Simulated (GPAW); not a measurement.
**1T-HfS2 monolayer: work function by functional and basis**

Aim: the work function of both faces of 1T-HfS2 monolayer, and its spread over functionals and bases. Where a layer proves gapped, the work function hangs on where the smearing puts the Fermi level, and the band edges take its place.

Method: GPAW, PAW setups; layer in a repeated cell with vacuum, relaxation of atoms and in-plane cell, in the first sound run; inputs show where later runs differ, in GPAW 26.7.0.

Report form: the programs' logs are mostly left out.

## Step 1: Set-up

The cell holds 3 atoms: 2 S and 1 Hf. Its edges and angles: a = 3.640 Å, b = 3.640 Å, c = 21.212 Å, α = 90.0°, β = 90.0°, γ = 120.0°. Vacuum lies along c.

## Step 2: Relaxation

Forces are removed first; all later runs use this geometry.

File run.py:

```python
import json
import numpy as np
from ase import Atoms
from ase.filters import FrechetCellFilter
from ase.optimize import BFGS
from gpaw import GPAW, PW

slab = Atoms(
    ['S', 'Hf', 'S'],
    positions=[
        [1.82000, 1.05078, 9.00000],
        [0.00000, 0.00000, 10.60608],
        [-0.00000, 2.10155, 12.21216]],
    cell=[[3.64, 0.0, 0.0], [-1.82, 3.15233, 0.0], [0.0, 0.0, 21.2122]],
    pbc=[True, True, True])

slab.calc = GPAW(mode=PW(600), xc='PBE', kpts={'size': (9, 9, 1), 'gamma': True},
                 occupations={'name': 'fermi-dirac', 'width': 0.05}, nbands='160%',
                 convergence={'density': 1e-05}, maxiter=200,
                 symmetry={'tolerance': 1e-3}, txt='slab.txt')
result = {}
# The in-plane cell is free; stress needs a cell that repeats along all three vectors
path = []
opt = BFGS(FrechetCellFilter(slab, mask=[1, 1, 0, 0, 0, 1]), maxstep=0.2)
opt.attach(lambda: path.append((slab.get_potential_energy(), slab.positions.tolist(), slab.get_forces().tolist())))
result['relaxed'] = bool(opt.run(fmax=0.02, steps=45))
result['path'] = path
result['cell'] = slab.cell.tolist()
print('in-plane lattice', slab.cell.cellpar().round(4)[[0, 1, 5]])
energy = slab.get_potential_energy()
fermi = slab.calc.get_fermi_level()
v = slab.calc.get_electrostatic_potential().mean((0, 1)) - fermi
n = slab.calc.get_pseudo_density().mean((0, 1))
L = slab.cell[2, 2]
z = np.arange(len(v)) * L / len(v)
low, high = slab.positions[:, 2].min(), slab.positions[:, 2].max()
below, above = np.interp([low - 6.8, high + 6.8], z, v)
slopes = [np.interp(x, z, np.gradient(v, z)) for x in (low - 6.8, high + 6.8)]
eps = np.array([[slab.calc.get_eigenvalues(k, s) for k in range(len(slab.calc.get_ibz_k_points()))]
                for s in range(slab.calc.get_number_of_spins())]) - fermi
top, bottom = eps[eps < 0].max(), eps[eps > 0].min()
dipole = slab.get_dipole_moment()[2]
print(f'energy {energy:.4f} eV, Fermi level {fermi:.4f} eV, dipole {dipole:.5f} e A')
print(f'potential 6.8 A off the faces, from the Fermi level: lower {below:.4f} eV, upper {above:.4f} eV')
print(f'slope of the potential there: lower {slopes[0]:.5f}, upper {slopes[1]:.5f} eV/A')
print(f'nearest levels on the mesh: {top:.4f} and {bottom:.4f} eV')
print('magnetic moment', round(slab.get_magnetic_moment(), 3))
result.update(energy=energy, fermi=fermi, dipole=dipole, below=below, above=above, slopes=slopes, edges=[top, bottom],
              z=z.tolist(), v=v.tolist(), n=n.tolist(), positions=slab.positions.tolist(),
              forces=slab.get_forces(apply_constraint=False).tolist(), moments=slab.get_magnetic_moments().tolist())
json.dump(result, open('result.json', 'w'))
```

On the command line:

```sh
> OMP_NUM_THREADS=1 OPENBLAS_NUM_THREADS=1 python run.py
```

Wall time 4 min (1 thread of Arm Neoverse V2, shared host); peak memory 0.34 GiB.

Numbers from this step:

```
dipole along the normal                    : -4.86e-4 e·Å
levels nearest the Fermi level on the mesh : -0.6396, 0.6966 eV from the Fermi level
```

Table of electrostatic potential energy of an electron (without an applied field's), less the Fermi level, planar mean by z:

```csv
z (Å),"electrostatic potential energy of an electron (without an applied field's), less the Fermi level, planar mean (eV)"
0.0,5.78
0.5,5.78
1.0,5.78
1.5,5.78
2.0,5.78
2.5,5.78
3.0,5.78
3.5,5.78
4.0,5.78
4.5,5.78
5.0,5.78
5.5,5.78
6.0,5.78
6.5,5.77
7.0,5.74
7.5,5.57
8.0,4.75
8.5,0.888
9.0,-11.2
9.5,-8.92
10.0,-7.91
10.5,-16.7
11.0,-11.8
11.5,-6.41
12.0,-13.5
12.5,-3.21
13.0,3.78
13.5,5.38
14.0,5.70
14.5,5.77
15.0,5.78
15.5,5.78
16.0,5.78
16.5,5.78
17.0,5.78
17.5,5.78
18.0,5.78
18.5,5.78
19.0,5.78
19.5,5.78
20.0,5.78
20.5,5.78
21.0,5.78
```

Table of pseudo valence density, planar mean by z:

z (Å), pseudo valence density, planar mean (e/Å³) and a bar:
```
      5.5      0.000 
      6.0      0.000 
      6.5      0.000 
      7.0      0.002 
      7.5      0.012 
      8.0      0.059 ##
      8.5      0.216 ########
      9.0      0.326 ###########
      9.5      0.405 ##############
     10.0      0.462 ################
     10.5      0.866 ##############################
     11.0      0.608 #####################
     11.5      0.409 ##############
     12.0      0.337 ############
     12.5      0.298 ##########
     13.0      0.109 ####
     13.5      0.024 #
     14.0      0.005 
     14.5      0.001 
     15.0      0.000 
     15.5      0.000
```

The relaxation lowered the energy of the cell by 0.263 eV (energies extrapolated to zero smearing; the optimiser's log prints free energies). The largest force left on a free atom is 0.0075 eV/Å.

## Step 3: The slab's potential

With the geometry fixed, the planar mean of the potential gives the vacuum level on each side.

This step: GPAW, PAW setups; slab in vacuum (GPAW 26.7.0).

The cell differs from the one that the last finished run ended in (c 21.212 → 20.896 Å).

Changes to run.py since step 2:

```diff
@@ -3,4 +3,2 @@
 from ase import Atoms
-from ase.filters import FrechetCellFilter
-from ase.optimize import BFGS
 from gpaw import GPAW, PW
@@ -10,21 +8,14 @@
     positions=[
-        [1.82000, 1.05078, 9.00000],
-        [0.00000, 0.00000, 10.60608],
-        [-0.00000, 2.10155, 12.21216]],
-    cell=[[3.64, 0.0, 0.0], [-1.82, 3.15233, 0.0], [0.0, 0.0, 21.2122]],
-    pbc=[True, True, True])
+        [1.82652, 1.05454, 9.00000],
+        [-0.00000, 0.00000, 10.44824],
+        [0.00000, 2.10908, 11.89649]],
+    cell=[[3.65304, 0.0, 0.0], [-1.82652, 3.16362, 0.0], [0.0, 0.0, 20.8965]],
+    pbc=[True, True, False])
 
-slab.calc = GPAW(mode=PW(600), xc='PBE', kpts={'size': (9, 9, 1), 'gamma': True},
+slab.calc = GPAW(mode=PW(400), xc='PBE', kpts={'size': (9, 9, 1), 'gamma': True},
                  occupations={'name': 'fermi-dirac', 'width': 0.05}, nbands='160%',
                  convergence={'density': 1e-05}, maxiter=200,
+                 poissonsolver={'dipolelayer': 'xy'},
                  symmetry={'tolerance': 1e-3}, txt='slab.txt')
 result = {}
-# The in-plane cell is free; stress needs a cell that repeats along all three vectors
-path = []
-opt = BFGS(FrechetCellFilter(slab, mask=[1, 1, 0, 0, 0, 1]), maxstep=0.2)
-opt.attach(lambda: path.append((slab.get_potential_energy(), slab.positions.tolist(), slab.get_forces().tolist())))
-result['relaxed'] = bool(opt.run(fmax=0.02, steps=45))
-result['path'] = path
-result['cell'] = slab.cell.tolist()
-print('in-plane lattice', slab.cell.cellpar().round(4)[[0, 1, 5]])
 energy = slab.get_potential_energy()
```

Elapsed: 23 s, on 1 thread; peak memory 0.2 GiB.

This step gave:

* dipole along the normal: -2.19e-4 e·Å
* levels nearest the Fermi level on the mesh: -0.6401, 0.6970 eV from the Fermi level
* upper work function: 5.786 eV
* lower work function: 5.784 eV
* upper ionisation energy: 6.426 eV

Electrostatic potential energy of an electron (without an applied field's), less the Fermi level, planar mean against z:

```csv
z (Å),"electrostatic potential energy of an electron (without an applied field's), less the Fermi level, planar mean (eV)"
0.0,5.78
0.5,5.78
1.0,5.78
1.5,5.78
2.0,5.78
2.5,5.78
3.0,5.78
3.5,5.78
4.0,5.78
4.5,5.78
5.0,5.78
5.5,5.78
6.0,5.78
6.5,5.77
7.0,5.71
7.5,5.44
8.0,4.09
8.5,-1.97
9.0,-13.4
9.5,-6.77
10.0,-10.7
10.5,-17.1
11.0,-8.77
11.5,-8.01
12.0,-12.2
12.5,0.0202
13.0,4.57
13.5,5.54
14.0,5.73
14.5,5.78
15.0,5.78
15.5,5.79
16.0,5.79
16.5,5.79
17.0,5.79
17.5,5.79
18.0,5.79
18.5,5.79
19.0,5.79
19.5,5.79
20.0,5.79
20.5,5.79
```

Table of pseudo valence density, planar mean by z:

z (Å), pseudo valence density, planar mean (e/Å³) and a bar:
```
      5.5      0.000 
      6.0      0.000 
      6.5      0.001 
      7.0      0.004 
      7.5      0.020 #
      8.0      0.095 ###
      8.5      0.282 ##########
      9.0      0.331 ###########
      9.5      0.410 ##############
     10.0      0.557 ###################
     10.5      0.889 ##############################
     11.0      0.494 #################
     11.5      0.411 ##############
     12.0      0.324 ###########
     12.5      0.239 ########
     13.0      0.068 ##
     13.5      0.015 
     14.0      0.003 
     14.5      0.001 
     15.0      0.000 
     15.5      0.000
```

The layer is gapped, so the Fermi level lies somewhere inside the gap, set by smearing and numerics, and these work functions are no property of the material; the band edges below the vacuum level are. The potential is flat to 1.9e-5 eV/Å where it is read, so the vacuum is wide enough.

## Step 4: Self-consistent run: xc = "vdW-DF2"

The same geometry under vdW-DF2, to see how far the functional moves the levels against the vacuum (the van der Waals functionals take revPBE setups).

Changes to run.py since step 3:

```diff
@@ -14,3 +14,3 @@
 
-slab.calc = GPAW(mode=PW(400), xc='PBE', kpts={'size': (9, 9, 1), 'gamma': True},
+slab.calc = GPAW(mode=PW(400), xc='vdW-DF2', kpts={'size': (9, 9, 1), 'gamma': True},
                  occupations={'name': 'fermi-dirac', 'width': 0.05}, nbands='160%',
```

Elapsed: 31 s, on 1 thread; peak memory 0.36 GiB.

Numbers from this step:

```
levels nearest the Fermi level on the mesh : -0.6910, 0.7480 eV from the Fermi level
upper work function                        : 6.114 eV
lower work function                        : 6.112 eV
upper ionisation energy                    : 6.805 eV
```

Table of electrostatic potential energy of an electron (without an applied field's), less the Fermi level, planar mean by z:

```csv
z (Å),"electrostatic potential energy of an electron (without an applied field's), less the Fermi level, planar mean (eV)"
0.0,6.11
0.5,6.11
1.0,6.11
1.5,6.11
2.0,6.11
2.5,6.11
3.0,6.11
3.5,6.11
4.0,6.11
4.5,6.11
5.0,6.11
5.5,6.11
6.0,6.11
6.5,6.09
7.0,6.03
7.5,5.72
8.0,4.29
8.5,-1.85
9.0,-13.4
9.5,-6.84
10.0,-10.9
10.5,-17.4
11.0,-8.98
11.5,-8.04
12.0,-12.2
12.5,0.156
13.0,4.79
13.5,5.83
14.0,6.05
14.5,6.10
15.0,6.11
15.5,6.11
16.0,6.11
16.5,6.11
17.0,6.11
17.5,6.11
18.0,6.11
18.5,6.11
19.0,6.11
19.5,6.11
20.0,6.11
20.5,6.11
```

Pseudo valence density, planar mean against z:

```csv
z (Å),"pseudo valence density, planar mean (e/Å³)"
5.5,4.4e-5
6.0,2.1e-4
6.5,0.00100
7.0,0.00453
7.5,0.0212
8.0,0.0949
8.5,0.282
9.0,0.331
9.5,0.412
10.0,0.555
10.5,0.884
11.0,0.493
11.5,0.414
12.0,0.325
12.5,0.238
13.0,0.0682
13.5,0.0155
14.0,0.00337
14.5,6.9e-4
15.0,1.5e-4
15.5,3.3e-5
```

Force by atom:

```csv
atom,x (eV/Å),y (eV/Å),z (eV/Å),size
S1,0.000,0.000,-0.468,0.468
Hf2,0.000,0.000,0.000,0.000
S3,0.000,0.000,0.468,0.468
```

The highest filled level lies 0.691 eV under the Fermi level, so the ionisation energy from the upper face is 6.114 + 0.691 = 6.805 eV, against 6.426 eV in the base run.

## Step 5: Self-consistent run: xc = "RPBE"

The same geometry under RPBE, to see how far the functional moves the levels against the vacuum.

Changes to run.py since step 4:

```diff
@@ -14,3 +14,3 @@
 
-slab.calc = GPAW(mode=PW(400), xc='vdW-DF2', kpts={'size': (9, 9, 1), 'gamma': True},
+slab.calc = GPAW(mode=PW(400), xc='RPBE', kpts={'size': (9, 9, 1), 'gamma': True},
                  occupations={'name': 'fermi-dirac', 'width': 0.05}, nbands='160%',
```

Wall time 23 s (1 thread); peak memory 0.2 GiB.

This step gave:

```
levels nearest the Fermi level on the mesh : -0.6732, 0.7301 eV from the Fermi level
upper work function                        : 5.696 eV
lower work function                        : 5.694 eV
upper ionisation energy                    : 6.369 eV
```

The highest filled level lies 0.673 eV under the Fermi level, so the ionisation energy from the upper face is 5.696 + 0.673 = 6.369 eV, against 6.426 eV in the base run.

## Step 6: OptPBE vdW: xc = "optPBE-vdW"

The same geometry under optPBE-vdW, to see how far the functional moves the levels against the vacuum (the van der Waals functionals take revPBE setups).

Changes to run.py since step 5:

```diff
@@ -14,3 +14,3 @@
 
-slab.calc = GPAW(mode=PW(400), xc='RPBE', kpts={'size': (9, 9, 1), 'gamma': True},
+slab.calc = GPAW(mode=PW(400), xc='optPBE-vdW', kpts={'size': (9, 9, 1), 'gamma': True},
                  occupations={'name': 'fermi-dirac', 'width': 0.05}, nbands='160%',
```

Run time: 31 s. Hardware: 1 thread; peak memory 0.36 GiB.

This step gave:

```yaml
levels_nearest_the_fermi_level_on_the_mesh: -0.6647, 0.7218 eV from the Fermi level
upper_work_function: 5.981 eV
lower_work_function: 5.979 eV
upper_ionisation_energy: 6.646 eV
```

The highest filled level lies 0.665 eV under the Fermi level, so the ionisation energy from the upper face is 5.981 + 0.665 = 6.646 eV, against 6.426 eV in the base run.

## Step 7: Self-consistent run: xc = "LDA"

The same geometry under LDA, to see how far the functional moves the levels against the vacuum.

Changes to run.py since step 6:

```diff
@@ -14,3 +14,3 @@
 
-slab.calc = GPAW(mode=PW(400), xc='optPBE-vdW', kpts={'size': (9, 9, 1), 'gamma': True},
+slab.calc = GPAW(mode=PW(400), xc='LDA', kpts={'size': (9, 9, 1), 'gamma': True},
                  occupations={'name': 'fermi-dirac', 'width': 0.05}, nbands='160%',
```

Elapsed: 21 s, on 1 thread; peak memory 0.19 GiB.

This step gave:

| Quantity | Value |
| --- | --- |
| levels nearest the Fermi level on the mesh | -0.5614, 0.6187 eV from the Fermi level |
| upper work function | 6.016 eV |
| lower work function | 6.013 eV |
| upper ionisation energy | 6.577 eV |

Electrostatic potential energy of an electron (without an applied field's), less the Fermi level, planar mean against z:

z (Å), electrostatic potential energy of an electron (without an applied field's), less the Fermi level, planar mean (eV) and a bar from the least value:
```
      0.0        6.0 ##############################
      0.5        6.0 ##############################
      1.0        6.0 ##############################
      1.5        6.0 ##############################
      2.0        6.0 ##############################
      2.5        6.0 ##############################
      3.0        6.0 ##############################
      3.5        6.0 ##############################
      4.0        6.0 ##############################
      4.5        6.0 ##############################
      5.0        6.0 ##############################
      5.5        6.0 ##############################
      6.0        6.0 ##############################
      6.5        6.0 ##############################
      7.0        5.9 ##############################
      7.5        5.7 ##############################
      8.0        4.3 ############################
      8.5       -1.8 ####################
      9.0      -13.2 #####
      9.5       -6.5 ##############
     10.0      -10.3 ########
     10.5      -16.7 
     11.0       -8.4 ###########
     11.5       -7.7 ############
     12.0      -12.0 ######
     12.5        0.2 ######################
     13.0        4.8 ############################
     13.5        5.8 ##############################
     14.0        6.0 ##############################
     14.5        6.0 ##############################
     15.0        6.0 ##############################
     15.5        6.0 ##############################
     16.0        6.0 ##############################
     16.5        6.0 ##############################
     17.0        6.0 ##############################
     17.5        6.0 ##############################
     18.0        6.0 ##############################
     18.5        6.0 ##############################
     19.0        6.0 ##############################
     19.5        6.0 ##############################
     20.0        6.0 ##############################
     20.5        6.0 ##############################
```

The highest filled level lies 0.561 eV under the Fermi level, so the ionisation energy from the upper face is 6.016 + 0.561 = 6.577 eV, against 6.426 eV in the base run.

## Step 8: Self-consistent run: xc = "revPBE"

The same geometry under revPBE, to see how far the functional moves the levels against the vacuum.

Changes to run.py since step 7:

```diff
@@ -14,3 +14,3 @@
 
-slab.calc = GPAW(mode=PW(400), xc='LDA', kpts={'size': (9, 9, 1), 'gamma': True},
+slab.calc = GPAW(mode=PW(400), xc='revPBE', kpts={'size': (9, 9, 1), 'gamma': True},
                  occupations={'name': 'fermi-dirac', 'width': 0.05}, nbands='160%',
```

Wall time 23 s (1 thread); peak memory 0.2 GiB.

Numbers from this step:

```yaml
levels_nearest_the_fermi_level_on_the_mesh: -0.6642, 0.7210 eV from the Fermi level
upper_work_function: 5.695 eV
lower_work_function: 5.693 eV
upper_ionisation_energy: 6.359 eV
```

The highest filled level lies 0.664 eV under the Fermi level, so the ionisation energy from the upper face is 5.695 + 0.664 = 6.359 eV, against 6.426 eV in the base run.

## Step 9: Real-space grid: mode = "fd"

A real-space grid is a second complete basis, so it checks the plane-wave result.

Changes to run.py since step 8:

```diff
@@ -3,3 +3,3 @@
 from ase import Atoms
-from gpaw import GPAW, PW
+from gpaw import GPAW
 
@@ -14,3 +14,3 @@
 
-slab.calc = GPAW(mode=PW(400), xc='revPBE', kpts={'size': (9, 9, 1), 'gamma': True},
+slab.calc = GPAW(mode='fd', h=0.18, xc='PBE', kpts={'size': (9, 9, 1), 'gamma': True},
                  occupations={'name': 'fermi-dirac', 'width': 0.05}, nbands='160%',
```

Run time: 42 s. Hardware: 1 thread; peak memory 0.36 GiB.

This step gave:

- dipole along the normal: -1.36e-4 e·Å
- levels nearest the Fermi level on the mesh: -0.6390, 0.6966 eV from the Fermi level
- upper work function: 5.786 eV
- lower work function: 5.783 eV
- upper ionisation energy: 6.425 eV

The highest filled level lies 0.639 eV under the Fermi level, so the ionisation energy from the upper face is 5.786 + 0.639 = 6.425 eV, against 6.426 eV in the base run.

## Step 10: Atomic orbitals: mode = "lcao"

Atom-centred orbitals end a few angstrom from the surface, which tests how much the density's tail matters.

Changes to run.py since step 9:

```diff
@@ -14,4 +14,4 @@
 
-slab.calc = GPAW(mode='fd', h=0.18, xc='PBE', kpts={'size': (9, 9, 1), 'gamma': True},
-                 occupations={'name': 'fermi-dirac', 'width': 0.05}, nbands='160%',
+slab.calc = GPAW(mode='lcao', basis='dzp', h=0.18, xc='PBE', kpts={'size': (9, 9, 1), 'gamma': True},
+                 occupations={'name': 'fermi-dirac', 'width': 0.05}, nbands='120%',
                  convergence={'density': 1e-05}, maxiter=200,
```

Elapsed: 31 s, on 1 thread; peak memory 0.25 GiB.

This step gave:

```
levels nearest the Fermi level on the mesh : -0.6000, 0.6578 eV from the Fermi level
upper work function                        : 5.821 eV
lower work function                        : 5.819 eV
upper ionisation energy                    : 6.421 eV
```

[end of part 1 of 2]

[Logs are printed without paths, hosts, clocks, repeated set-up lines and the standing remarks that a program may print on its own settings, such as how far it seeks lower states.]

[Hosts, paths, dates, database ids (printed as entryN), source tags and the programs' standing remarks are cut or masked in the printed files.]
